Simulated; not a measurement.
# Screened interactions in Rb2NbF6 (started from the K2PtCl6 type) (Fm-3m), part 2 of 2

Aim: U, U′ and J for the Nb t2g shell of Rb2NbF6 (started from the K2PtCl6 type) (Fm-3m).

Non-magnetic LDA, then constrained RPA, plane waves, PAW.

So far: The structure; LDA bands and orbital weights.

The structure was built from a prototype and need not be the compound's stable phase.

## (3) Constrained RPA: Nb t2g, bands v1 to c2, 4×4×4 mesh, medium accuracy

Constrained RPA screens the interaction with every transition except those inside the target bands, which a later many-body model would treat itself.

This step: constrained RPA on LDA, plane waves, PAW.

Input file input.yaml:

```yaml
crystal:
  lattice:
    - [4.18966448, 0.0, 4.18966448]
    - [4.18966448, 4.18966448, 0.0]
    - [0.0, 4.18966448, 4.18966448]
  atoms:
    - { symbol: Rb, position: [0.25, 0.25, 0.25] }
    - { symbol: Rb, position: [0.75, 0.75, 0.75] }
    - { symbol: Nb, position: [0.0, 0.0, 0.0] }
    - { symbol: F, position: [0.2337295529, 0.2337295529, 0.7662704471] }
    - { symbol: F, position: [0.7662704471, 0.7662704471, 0.2337295529] }
    - { symbol: F, position: [0.2337295529, 0.7662704471, 0.2337295529] }
    - { symbol: F, position: [0.7662704471, 0.2337295529, 0.7662704471] }
    - { symbol: F, position: [0.7662704471, 0.2337295529, 0.2337295529] }
    - { symbol: F, position: [0.2337295529, 0.7662704471, 0.7662704471] }
kpoints:
  mp_grid: { grid: [8, 8, 8] }
hamiltonian:
  xc: lda
scf:
  occupations: { method: gaussian, width: 0.08 }
  n_extra_bands: 19
  max_iter: 150
  lower_state_search: "off"
output:
  crpa:
    kmesh: [4, 4, 4]
    target_bands: [v1, c2]
    projections: [{ species: Nb, l: d, shell: 4, orbitals: [dxz, dyz, dxy] }]
  local_orbitals:
    kmesh: [8, 8, 8]
    orbitals: [{ species: Nb, l: d, shell: 4, orbitals: [dxz, dyz, dxy] }]
    window: { bands: [v1, c2] }
    seedname: lo
```

Started as:

```bash
> dft run input.yaml --threads 8 --pin off --max-ram 14745MiB --backend cpu --events-out ev --progress --plain --runs-dir out
```

Numbers of over 12 decimals in the logs are rounded to 6 here.

The program printed:

```text
[...]
Crystal: 9 atoms, lattice volume = 147.085 Å³
Basis set: ecut = 420 eV, 2891 PW (Γ)
Bands: 56, of which v1, the nominal top of the filled ones, is band 37 counted from 1 (36 counted from 0)
Symmetry: 48 space group operations
[...]
k-points: 29 of 512
[...]
SCF iter   1: F=—  HF=-15556.458114 eV  |F-HF|=—  |Δ(HF+E_count)|=         —  Δρ=1.76e-2  dr2=3.36e-1  ethr=1.77e-3  ⟨swp⟩=6.0  Hψ=7328  notcnv=0  defer=166
[...]
SCF iter   9: F=-15556.368820 eV  HF=-15556.368820 eV  |F-HF|=1.40e-9  |Δ(HF+E_count)|=   7.74e-8  Δρ=3.31e-6  dr2=1.06e-8  ethr=1.37e-10  ⟨swp⟩=9.5  Hψ=6827  notcnv=0
SCF 1 converged in 9 iterations: F = -15556.368820 eV  dr2 = 1.06e-8
[...]
NSCF: frozen V_eff on 32 k-points
[...]
cRPA screening: q 1/64
cRPA screening: q 2/64
cRPA screening: q 10/64 (q-point 3)
cRPA screening: q 14/64 (q-point 6)
cRPA screening: q 20/64 (q-point 7)
cRPA screening: q 44/64 (q-point 8)
cRPA screening: q 56/64 (q-point 11)
cRPA screening: q 59/64 (q-point 28)
SCF converged after 9 iterations
Free energy (F): -15556.368820 eV
[...]
Internal energy: -15556.304226 eV  (E = F + TS)
E sigma→0 (E₀):  -15556.336523 eV
Entropy (-TS):   -0.064594 eV (-7.177 meV/atom)
Fermi energy:    7.798264 eV
[...]
--- Band table (eV; the first three rows and the last of 29) ---
  k-point 0: bands = [... 33 lower, 1.5550, 1.5550, 1.5550, 7.7591, 7.7591, 7.7591, 9.2640, 11.1732, ... 15 higher]
  k-point 1: bands = [... 33 lower, 1.5356, 1.5356, 1.5388, 7.7750, 7.7761, 7.7761, 9.4594, 11.2731, ... 15 higher]
  k-point 2: bands = [... 33 lower, 1.4826, 1.4826, 1.4945, 7.8129, 7.8146, 7.8146, 9.9895, 11.5127, ... 15 higher]
  k-point 28: bands = [... 33 lower, 1.2030, 1.4160, 1.4160, 7.8816, 7.8816, 7.9743, 11.2063, 11.9672, ... 15 higher]
--- cRPA (band scheme, projected local orbitals): target bands 37..39 (1-based), 3 Wannier function(s), 4×4×4 mesh, 78 bands' worth read of 83 solved, ecut_chi 136.0 eV, v(q+G=0) probe_charge, pair densities all_electron ---
  bands read: the sum over 78 bands ends inside a degenerate multiplet in 9 slots, whose members it reads at an even weight; the widest, k=0: bands 77 to 79 (counted from 1) at 2/3 each
  χ-basis size per q: N_G = 524..544
  window electrons = 1.0000, filled by tetrahedron_uncorrected; constrained ε̄⁻¹(q = 0, 0) head = 0.444692; min gauge Gram eig = 0.7360
  Kanamori averages over each shell's own Wannier functions (sites counted from 0, functions from 1):
    Site 2, 4D, 3 of 5 d orbitals (Wannier functions 1, 2, 3; wannier90's mr 2, 3, 5):
      screened: U = 5.5460 eV, U' = 4.8328 eV, J = 0.3379 eV
      screened, to within: U = 2.2e-2 eV, U' = 2.2e-2 eV, J = 7.3e-4 eV
      bare: V = 12.3279 eV, V' = 11.3314 eV, J = 0.4584 eV
  Hermiticity witness max|P − P†| over intra, direct and exchange elements: 8.88e-15 eV (screened), 2.85e-25 eV (bare)
  Reality witness max|Im| over intra, direct and exchange elements: 4.79e-20 eV (screened), 1.33e-19 eV (bare)
```

Wall time 47 s (8 threads of Arm Neoverse V2, shared host); peak memory 1.2 GiB.

This step gave:

```
U                                                 : 5.546 eV
U prime (inter-orbital)                           : 4.833 eV
J                                                 : 0.3379 eV
bare V                                            : 12.33 eV
bare J                                            : 0.4584 eV
stated bound on U                                 : 0.02146 eV
U over bare V                                     : 0.4499
electrons in the window                           : 1.000
head of the constrained inverse dielectric matrix : 0.4447
least eigenvalue of the projection's overlap      : 0.7360
target functions                                  : 3
bands in the sums                                 : 78
r.m.s. miss of the model bands                    : 3.07e-5 eV
width of the target bands                         : 0.2154 eV
weight of the projected orbitals in the window    : 0.7527
```

On the Nb t2g shell, screening brings the on-site interaction from 12.3 eV down to U = 5.55 eV.

Kanamori averages over each shell's functions. Crpa shells, by row:

| site | element | shell | orbitals | U (eV) | U' (eV) | J (eV) | bare V (eV) | bare V' (eV) | bare J (eV) | bound on U (eV) |
| --- | --- | --- | --- | --- | --- | --- | --- | --- | --- | --- |
| 3 | Nb | 4D | 3 | 5.546 | 4.833 | 0.3379 | 12.33 | 11.33 | 0.4584 | 0.02146 |

Density-density elements U_iijj, eV. U matrix, by row:

| orbital | Nb3 dxz | Nb3 dyz | Nb3 dxy |
| --- | --- | --- | --- |
| Nb3 dxz | 5.546 | 4.833 | 4.833 |
| Nb3 dyz | 4.833 | 5.546 | 4.833 |
| Nb3 dxy | 4.833 | 4.833 | 5.546 |

Exchange elements U_ijji, eV. J matrix, by row:

| orbital | Nb3 dxz | Nb3 dyz | Nb3 dxy |
| --- | --- | --- | --- |
| Nb3 dxz | - | 0.338 | 0.338 |
| Nb3 dyz | 0.338 | - | 0.338 |
| Nb3 dxy | 0.338 | 0.338 | - |

Projected local orbitals of the target window. The electronic bands at the labelled points (eV, zero at the Fermi level; # counts the bands kept):

| point | #1 | #2 | #3 |
| --- | --- | --- | --- |
| Γ | -0.04 | -0.04 | -0.04 |
| halfway | -0.02 | 0.07 | 0.07 |
| X | 0.00 | 0.18 | 0.18 |
| halfway | 0.01 | 0.17 | 0.17 |
| U | 0.04 | 0.15 | 0.15 |
| jump to K | 0.04 | 0.15 | 0.15 |
| halfway | 0.03 | 0.04 | 0.05 |
| Γ | -0.04 | -0.04 | -0.04 |
| halfway | 0.01 | 0.02 | 0.02 |
| L | 0.07 | 0.07 | 0.07 |
| halfway | 0.07 | 0.08 | 0.12 |
| W | 0.08 | 0.08 | 0.18 |
| halfway | 0.02 | 0.15 | 0.18 |
| X | 0.00 | 0.18 | 0.18 |

The same for Kohn-Sham, solved directly:

| point | #1 | #2 | #3 |
| --- | --- | --- | --- |
| Γ | -0.04 | -0.04 | -0.04 |
| X | 0.00 | 0.18 | 0.18 |
| U | 0.04 | 0.15 | 0.15 |
| K | 0.04 | 0.15 | 0.15 |
| Γ | -0.04 | -0.04 | -0.04 |
| L | 0.07 | 0.07 | 0.07 |
| W | 0.08 | 0.08 | 0.18 |
| X | 0.00 | 0.18 | 0.18 |

The first set of electronic bands as a text plot (rows in eV):

```
    0.2 |           ****                                 ********
    0.2 |               *
    0.2 |         **     *                              *     *
    0.1 |                 *
    0.1 |                                              *     *
    0.1 |        *         *                          *     *
    0.1 |
    0.1 |                   *                        *
    0.1 |       *                                          *
    0.1 |                                           *
    0.1 |                    **                    *   ****
    0.1 |                                         ******   *
    0.1 |      *            ****                ****
    0.1 |                  *   *               *
    0.0 |                       *             *             *
    0.0 |    **           *     *
    0.0 |                *      **           *               *
    0.0 |               *                   *
    0.0 |              *         *          *                 *
    0.0 |   *         *           **       *                   **
    0.0 |        *****            **
    0.0 |  *    *                   *     *
    0.0 |    ***                    *    *
    0.0 |****                        ****
         Γ           X  U|K            Γ         L        W     X
```

Onsite levels, by row:

| orbital | level less Fermi level (eV) |
| --- | --- |
| Nb3 dxz | 0.0737 |
| Nb3 dyz | 0.0737 |
| Nb3 dxy | 0.0737 |

Largest distinct elements between sites. Hoppings, by row:

| from | to | cell | distance (Å) | t (eV) |
| --- | --- | --- | --- | --- |
| Nb3 dxz | Nb3 dxz | 1 0 0 | 5.925 | -0.0247 |
| Nb3 dxy | Nb3 dxy | 0 1 -1 | 5.925 | -0.0021 |
| Nb3 dxy | Nb3 dxy | 1 1 -1 | 8.379 | 0.0014 |
| Nb3 dyz | Nb3 dyz | 0 0 2 | 11.85 | -4.00e-4 |
| Nb3 dyz | Nb3 dxy | 0 1 1 | 10.26 | 2.00e-4 |
| Nb3 dxy | Nb3 dyz | 1 0 0 | 5.925 | 2.00e-4 |
| Nb3 dxz | Nb3 dxz | -1 1 1 | 8.379 | 0 |
| Nb3 dxy | Nb3 dxy | -2 -1 1 | 13.25 | 0 |
| Nb3 dxy | Nb3 dxy | -2 -2 2 | 16.76 | 0 |
| Nb3 dyz | Nb3 dyz | 0 0 -3 | 17.77 | 0 |
| Nb3 dxy | Nb3 dxy | -3 1 3 | 18.74 | 0 |
| Nb3 dyz | Nb3 dyz | 3 -1 -1 | 14.51 | 0 |

## (4) Constrained RPA: Nb t2g + anion p, bands v19 to c2, 4×4×4 mesh, medium accuracy

input.yaml, as its differences from that of step 3:

```diff
@@ -27,8 +27,12 @@
     kmesh: [4, 4, 4]
-    target_bands: [v1, c2]
-    projections: [{ species: Nb, l: d, shell: 4, orbitals: [dxz, dyz, dxy] }]
+    target_bands: [v19, c2]
+    projections:
+      - { species: Nb, l: d, shell: 4, orbitals: [dxz, dyz, dxy] }
+      - { species: F, l: p, shell: 2 }
   local_orbitals:
     kmesh: [8, 8, 8]
-    orbitals: [{ species: Nb, l: d, shell: 4, orbitals: [dxz, dyz, dxy] }]
-    window: { bands: [v1, c2] }
+    orbitals:
+      - { species: Nb, l: d, shell: 4, orbitals: [dxz, dyz, dxy] }
+      - { species: F, l: p, shell: 2 }
+    window: { bands: [v19, c2] }
     seedname: lo
```

The program printed:

```text
[...]
Crystal: 9 atoms, lattice volume = 147.085 Å³
Basis set: ecut = 420 eV, 2891 PW (Γ)
Bands: 56, of which v1, the nominal top of the filled ones, is band 37 counted from 1 (36 counted from 0)
Symmetry: 48 space group operations
[...]
k-points: 29 of 512
[...]
SCF iter   1: F=—  HF=-15556.458114 eV  |F-HF|=—  |Δ(HF+E_count)|=         —  Δρ=1.76e-2  dr2=3.36e-1  ethr=1.77e-3  ⟨swp⟩=6.0  Hψ=7328  notcnv=0  defer=166
[...]
SCF iter   9: F=-15556.368820 eV  HF=-15556.368820 eV  |F-HF|=1.40e-9  |Δ(HF+E_count)|=   7.74e-8  Δρ=3.31e-6  dr2=1.06e-8  ethr=1.37e-10  ⟨swp⟩=9.5  Hψ=6827  notcnv=0
SCF 1 converged in 9 iterations: F = -15556.368820 eV  dr2 = 1.06e-8
[...]
cRPA screening: q 1/64
cRPA screening: q 2/64
cRPA screening: q 8/64 (q-point 3)
cRPA screening: q 11/64 (q-point 6)
cRPA screening: q 17/64 (q-point 7)
cRPA screening: q 29/64 (q-point 8)
cRPA screening: q 35/64 (q-point 11)
cRPA screening: q 38/64 (q-point 22)
cRPA screening: q 40/64 (q-point 23)
cRPA screening: q 46/64 (q-point 24)
cRPA screening: q 52/64 (q-point 27)
cRPA screening: q 58/64 (q-point 28)
cRPA screening: q 64/64 (q-point 43)
SCF converged after 9 iterations
Free energy (F): -15556.368820 eV
[...]
Internal energy: -15556.304226 eV  (E = F + TS)
E sigma→0 (E₀):  -15556.336523 eV
Entropy (-TS):   -0.064594 eV (-7.177 meV/atom)
Fermi energy:    7.798264 eV
[...]
--- Band table (eV; the first three rows and the last of 29) ---
  k-point 0: bands = [... 33 lower, 1.5550, 1.5550, 1.5550, 7.7591, 7.7591, 7.7591, 9.2640, 11.1732, ... 15 higher]
  k-point 1: bands = [... 33 lower, 1.5356, 1.5356, 1.5388, 7.7750, 7.7761, 7.7761, 9.4594, 11.2731, ... 15 higher]
  k-point 2: bands = [... 33 lower, 1.4826, 1.4826, 1.4945, 7.8129, 7.8146, 7.8146, 9.9895, 11.5127, ... 15 higher]
  k-point 28: bands = [... 33 lower, 1.2030, 1.4160, 1.4160, 7.8816, 7.8816, 7.9743, 11.2063, 11.9672, ... 15 higher]
[...]
χ-basis size per q: N_G = 524..544
[...]
Each shell's averages of U are screened by what lies outside the whole window alone: parameters of one model of all the shells.
    Site 2, 4D, 3 of 5 d orbitals (Wannier functions 1, 2, 3; wannier90's mr 2, 3, 5):
      screened: U = 6.9248 eV, U' = 6.0410 eV, J = 0.4482 eV
      screened, to within: U = 9.9e-3 eV, U' = 9.9e-3 eV, J = 6.3e-4 eV
      bare: V = 13.7761 eV, V' = 12.6382 eV, J = 0.5895 eV
    Site 3, 2P, 3 of 3 p orbitals (Wannier functions 4, 5, 6; wannier90's mr 1, 2, 3):
      screened: U = 10.2292 eV, U' = 8.4766 eV, J = 0.8627 eV
      screened, to within: U = 3.5e-2 eV, U' = 3.5e-2 eV, J = 1.2e-3 eV
      bare: V = 22.2681 eV, V' = 20.0915 eV, J = 1.0753 eV
    Site 4, 2P, 3 of 3 p orbitals (Wannier functions 7, 8, 9; wannier90's mr 1, 2, 3):
      screened: U = 10.2292 eV, U' = 8.4766 eV, J = 0.8627 eV
      screened, to within: U = 3.5e-2 eV, U' = 3.5e-2 eV, J = 1.2e-3 eV
      bare: V = 22.2681 eV, V' = 20.0915 eV, J = 1.0753 eV
    Site 5, 2P, 3 of 3 p orbitals (Wannier functions 10, 11, 12; wannier90's mr 1, 2, 3):
      screened: U = 10.2292 eV, U' = 8.4766 eV, J = 0.8627 eV
      screened, to within: U = 3.5e-2 eV, U' = 3.5e-2 eV, J = 1.2e-3 eV
      bare: V = 22.2681 eV, V' = 20.0915 eV, J = 1.0753 eV
    Site 6, 2P, 3 of 3 p orbitals (Wannier functions 13, 14, 15; wannier90's mr 1, 2, 3):
      screened: U = 10.2292 eV, U' = 8.4766 eV, J = 0.8627 eV
      screened, to within: U = 3.5e-2 eV, U' = 3.5e-2 eV, J = 1.2e-3 eV
      bare: V = 22.2681 eV, V' = 20.0915 eV, J = 1.0753 eV
    Site 7, 2P, 3 of 3 p orbitals (Wannier functions 16, 17, 18; wannier90's mr 1, 2, 3):
      screened: U = 10.2292 eV, U' = 8.4766 eV, J = 0.8627 eV
      screened, to within: U = 3.5e-2 eV, U' = 3.5e-2 eV, J = 1.2e-3 eV
      bare: V = 22.2681 eV, V' = 20.0915 eV, J = 1.0753 eV
    Site 8, 2P, 3 of 3 p orbitals (Wannier functions 19, 20, 21; wannier90's mr 1, 2, 3):
      screened: U = 10.2292 eV, U' = 8.4766 eV, J = 0.8627 eV
      screened, to within: U = 3.5e-2 eV, U' = 3.5e-2 eV, J = 1.2e-3 eV
      bare: V = 22.2681 eV, V' = 20.0915 eV, J = 1.0753 eV
[...]
```

Wall time 8.1 min (8 threads); peak memory 1.9 GiB; 61 min of CPU time.

Numbers from this step:

```yaml
u: 6.925 eV
u_prime_inter_orbital: 6.041 eV
j: 0.4482 eV
bare_v: 13.78 eV
bare_j: 0.5895 eV
stated_bound_on_u: 0.009801 eV
u_over_bare_v: 0.5027
electrons_in_the_window: 37.00
head_of_the_constrained_inverse_dielectric_matrix: 0.4784
least_eigenvalue_of_the_projection_s_overlap: 0.7675
target_functions: 21
bands_in_the_sums: 78
r_m_s_miss_of_the_model_bands: 7.70e-5 eV
width_of_the_target_bands: 9.174 eV
weight_of_the_projected_orbitals_in_the_window: 0.9585
```

On the Nb t2g shell, screening brings the on-site interaction from 13.8 eV down to U = 6.92 eV.

Kanamori averages over each shell's functions. Crpa shells, by row:

| site | element | shell | orbitals | U (eV) | U' (eV) | J (eV) | bare V (eV) | bare V' (eV) | bare J (eV) | bound on U (eV) |
| --- | --- | --- | --- | --- | --- | --- | --- | --- | --- | --- |
| 3 | Nb | 4D | 3 | 6.925 | 6.041 | 0.4482 | 13.78 | 12.64 | 0.5895 | 0.009801 |
| 4 | F | 2P | 3 | 10.23 | 8.477 | 0.8627 | 22.27 | 20.09 | 1.075 | 0.03447 |
| 5 | F | 2P | 3 | 10.23 | 8.477 | 0.8627 | 22.27 | 20.09 | 1.075 | 0.03447 |
| 6 | F | 2P | 3 | 10.23 | 8.477 | 0.8627 | 22.27 | 20.09 | 1.075 | 0.03447 |
| 7 | F | 2P | 3 | 10.23 | 8.477 | 0.8627 | 22.27 | 20.09 | 1.075 | 0.03447 |
| 8 | F | 2P | 3 | 10.23 | 8.477 | 0.8627 | 22.27 | 20.09 | 1.075 | 0.03447 |
| 9 | F | 2P | 3 | 10.23 | 8.477 | 0.8627 | 22.27 | 20.09 | 1.075 | 0.03447 |

Projected local orbitals of the target window. Electronic bands along the path, in eV, zero at the Fermi level; # counts the bands kept:

| point | #15 | #16 | #17 | #18 | #19 | #20 | #21 |
| --- | --- | --- | --- | --- | --- | --- | --- |
| Γ | -6.44 | -6.24 | -6.24 | -6.24 | -0.04 | -0.04 | -0.04 |
| halfway | -6.55 | -6.37 | -6.37 | -6.25 | -0.02 | 0.07 | 0.07 |
| X | -6.58 | -6.57 | -6.57 | -6.26 | 0.00 | 0.18 | 0.18 |
| halfway | -6.57 | -6.56 | -6.56 | -6.27 | 0.01 | 0.17 | 0.17 |
| U | -6.54 | -6.52 | -6.51 | -6.32 | 0.04 | 0.15 | 0.15 |
| jump to K | -6.54 | -6.52 | -6.51 | -6.32 | 0.04 | 0.15 | 0.15 |
| halfway | -6.48 | -6.36 | -6.33 | -6.32 | 0.03 | 0.04 | 0.05 |
| Γ | -6.44 | -6.24 | -6.24 | -6.24 | -0.04 | -0.04 | -0.04 |
| halfway | -6.48 | -6.32 | -6.32 | -6.30 | 0.01 | 0.02 | 0.02 |
| L | -6.47 | -6.43 | -6.43 | -6.38 | 0.07 | 0.07 | 0.07 |
| halfway | -6.53 | -6.47 | -6.40 | -6.39 | 0.07 | 0.08 | 0.12 |
| W | -6.62 | -6.60 | -6.38 | -6.38 | 0.08 | 0.08 | 0.18 |
| halfway | -6.60 | -6.59 | -6.51 | -6.29 | 0.02 | 0.15 | 0.18 |
| X | -6.58 | -6.57 | -6.57 | -6.26 | 0.00 | 0.18 | 0.18 |

The same for Kohn-Sham, solved directly:

| point | #15 | #16 | #17 | #18 | #19 | #20 | #21 |
| --- | --- | --- | --- | --- | --- | --- | --- |
| Γ | -6.44 | -6.24 | -6.24 | -6.24 | -0.04 | -0.04 | -0.04 |
| X | -6.58 | -6.57 | -6.57 | -6.26 | 0.00 | 0.18 | 0.18 |
| U | -6.54 | -6.52 | -6.51 | -6.32 | 0.04 | 0.15 | 0.15 |
| K | -6.54 | -6.52 | -6.51 | -6.32 | 0.04 | 0.15 | 0.15 |
| Γ | -6.44 | -6.24 | -6.24 | -6.24 | -0.04 | -0.04 | -0.04 |
| L | -6.47 | -6.43 | -6.43 | -6.38 | 0.07 | 0.07 | 0.07 |
| W | -6.62 | -6.60 | -6.38 | -6.38 | 0.08 | 0.08 | 0.18 |
| X | -6.58 | -6.57 | -6.57 | -6.26 | 0.00 | 0.18 | 0.18 |

Onsite levels, by row:

| orbital | level less Fermi level (eV) |
| --- | --- |
| Nb3 dxz | -1.694 |
| Nb3 dyz | -1.694 |
| Nb3 dxy | -1.694 |
| F4 pz | -6.711 |
| F4 px | -7.667 |
| F4 py | -6.711 |
| F5 pz | -6.711 |
| F5 px | -7.667 |
| F5 py | -6.711 |
| F6 pz | -7.667 |
| F6 px | -6.711 |
| F6 py | -6.711 |
| F7 pz | -7.667 |
| F7 px | -6.711 |
| F7 py | -6.711 |
| F8 pz | -6.711 |
| F8 px | -6.711 |
| F8 py | -7.667 |
| F9 pz | -6.711 |
| F9 px | -6.711 |
| F9 py | -7.667 |

Largest distinct elements between sites. Hoppings, by row:

| from | to | cell | distance (Å) | t (eV) |
| --- | --- | --- | --- | --- |
| Nb3 dxy | F8 px | -1 0 0 | 1.958 | -1.696 |
| F9 py | F8 py | -1 1 1 | 3.917 | 0.8192 |
| F9 px | F8 px | -1 1 1 | 3.917 | -0.2772 |
| F7 pz | F4 px | 1 0 0 | 2.77 | -0.1002 |
| F4 px | F7 pz | 0 0 0 | 3.155 | 0.0984 |
| F6 pz | F4 pz | 0 1 -1 | 2.77 | 0.0896 |
| F6 py | F8 pz | 0 0 0 | 3.155 | -0.0724 |
| F8 py | F6 py | 0 0 0 | 3.155 | 0.0674 |
| F4 py | F6 py | 0 -1 1 | 2.77 | -0.0396 |
| F5 py | F5 py | -1 1 0 | 5.925 | 0.034 |
| F4 py | F4 pz | 0 0 -1 | 5.925 | 0.0321 |
| Nb3 dxz | Nb3 dxz | 1 0 0 | 5.925 | -0.0232 |

## (5) The windows together

Times are wall times on 8 threads of Arm Neoverse V2, shared host. The host was busy with other work, so they are no guide to cost.

| target | bands | functions | width (eV) | bare V (eV) | U (eV) | U′ (eV) | J (eV) | U/V | time |
| --- | --- | --- | --- | --- | --- | --- | --- | --- | --- |
| Nb t2g | v1–c2 | 3 | 0.22 | 12.33 | 5.55 | 4.83 | 0.34 | 0.45 | 47 s |
| Nb t2g + anion p | v19–c2 | 21 | 9.17 | 13.78 | 6.92 | 6.04 | 0.45 | 0.50 | 8.1 min |

## (6) What came out

| Quantity | Value |
| --- | --- |
| Nb t2g | U 5.55 eV, U′ 4.83 eV, J 0.34 eV, bare V 12.3 eV |
| Nb t2g + anion p | U 6.92 eV, U′ 6.04 eV, J 0.45 eV, bare V 13.8 eV |
| method | constrained RPA on non-magnetic LDA, 4×4×4 mesh, static; search for lower states off |

What this shows: For Nb t2g, screening cuts the on-site interaction from 12.33 eV to 5.55 eV (45 %), while J goes only from 0.46 eV to 0.34 eV: the monopole is screened far more than the multipoles. U − 2J differs from U′ by +0.04 eV, so the Kanamori relation holds well. U is 26 times the width of the target bands. With the window Nb t2g + anion p U becomes 6.92 eV and the bare V 13.78 eV, so U/V goes from 0.45 to 0.50. The parent state is non-magnetic and the interaction static (zero frequency); U depends on the window and the orbitals, so it belongs to this model alone. The bands cross the Fermi level under this constraint, which need not be the crystal's state: magnetic order, correlation or a lattice distortion may open a gap. A window that holds the anion p bands defines a model with explicit ligands; its U belongs to that model and is not the U of DFT+U.

[Paths, hosts, dates, memory and timing lines, banners, echoed tables and standing remarks are left out of the program output.]

[Logs are printed without paths, hosts, clocks, repeated set-up lines and the standing remarks that a program may print on its own settings, such as how far it seeks lower states.]

[Runs of the session that timed out or met a known fault of the program may be left out.]

[Hosts, paths, dates, database ids (printed as entryN), source tags and the programs' standing remarks are cut or masked in the printed files.]
